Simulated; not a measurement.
Entries from a set of simulations; values are calculated unless marked as measured.

```json
{"subject": "Simulated STM of Co monolayer on Ir(100), started antiferromagnetic", "lattice_ang": [[3.84, 0.0, 0.0], [0.0, 3.84, 0.0], [0.0, 0.0, 24.5574]], "atoms": [["Ir", 0.0, 0.0, 0.3461], ["Ir", 0.5, 0.5, 0.3461], ["Ir", 0.0, 0.5, 0.4243], ["Ir", 0.5, 0.0, 0.4243], ["Ir", 0.0, 0.0, 0.5035], ["Ir", 0.5, 0.5, 0.5035], ["Ir", 0.0, 0.5, 0.5842], ["Ir", 0.5, 0.0, 0.5842], ["Co", 1.0, 1.0, 0.6504], ["Co", 0.5, 0.5, 0.6504]], "method": "plane-wave DFT, PBE, built-in PAW; Tersoff-Hamann images (and 1 further level or step)", "program": "unnamed code", "settings_of_one_run": "cutoff 420 eV, 16×16×1 k-mesh, Fermi-Dirac occupations, smearing width 0.05 eV, collinear spin, surface Co monolayer on Ir(100), started antiferromagnetic, biases (-0.05, -0.4, -1.2, 0.05, 0.4, 1.2) V, heights (3, 5) Å, starting moments 0 0 0 0 0 0 0 0 3 -3 μB", "cost": "4 runs, 5.9 min in all on 4 threads of Intel Xeon Platinum 8488C (Sapphire Rapids), shared host (the runs of this entry)", "notes": "In doubt: warnings of the run leave room for a lower electronic state, so energies may not be the lowest and differences between runs may mislead. The run is spin-polarised, with a total moment of 0.00 μB a cell (absolute 3.22). The program’s warnings: other magnetic order, published levels not confirmed and xc potential rough in thin density. Windows of 0.1 eV or less hold few states of the mesh, so their images are sensitive to sampling. The in-plane cell was held at the value typed in, not relaxed. Spin-orbit coupling is left out, which matters for the bands of elements this heavy. The program flags that a lower electronic or magnetic state may exist in some of these runs, so differences between them are in doubt.", "results": {"work_function": "4.64 eV", "filled_states_sample_bias_minus_0p05_v_setpoint_the_mean_density_at_3_a": "corrugation 0.21 Å, highest over Co", "filled_states_sample_bias_minus_0p05_v_setpoint_the_mean_density_at_5_a": "corrugation 0.024 Å, highest over Co", "filled_states_sample_bias_minus_0p4_v_setpoint_the_mean_density_at_3_a": "corrugation 0.14 Å, highest over Co", "filled_states_sample_bias_minus_0p4_v_setpoint_the_mean_density_at_5_a": "corrugation 0.017 Å, highest over Co", "filled_states_sample_bias_minus_1p2_v_setpoint_the_mean_density_at_3_a": "corrugation 0.092 Å, highest over Co", "filled_states_sample_bias_minus_1p2_v_setpoint_the_mean_density_at_5_a": "corrugation 0.011 Å, highest over Co", "empty_states_sample_bias_plus_0p05_v_setpoint_the_mean_density_at_3_a": "corrugation 0.21 Å, highest over Co", "empty_states_sample_bias_plus_0p05_v_setpoint_the_mean_density_at_5_a": "corrugation 0.041 Å, highest over Co", "empty_states_sample_bias_plus_0p4_v_setpoint_the_mean_density_at_3_a": "corrugation 0.10 Å, highest over Co", "empty_states_sample_bias_plus_0p4_v_setpoint_the_mean_density_at_5_a": "corrugation 0.012 Å, highest over Co", "empty_states_sample_bias_plus_1p2_v_setpoint_the_mean_density_at_3_a": "corrugation 0.079 Å, highest over Co", "empty_states_sample_bias_plus_1p2_v_setpoint_the_mean_density_at_5_a": "corrugation 0.0075 Å, too flat to name a site"}}
```

[Logs are printed without paths, hosts, clocks, repeated set-up lines and the standing remarks that a program may print on its own settings, such as how far it seeks lower states.]

[Hosts, paths, dates, database ids (printed as entryN), source tags and the programs' standing remarks are cut or masked in the printed files.]
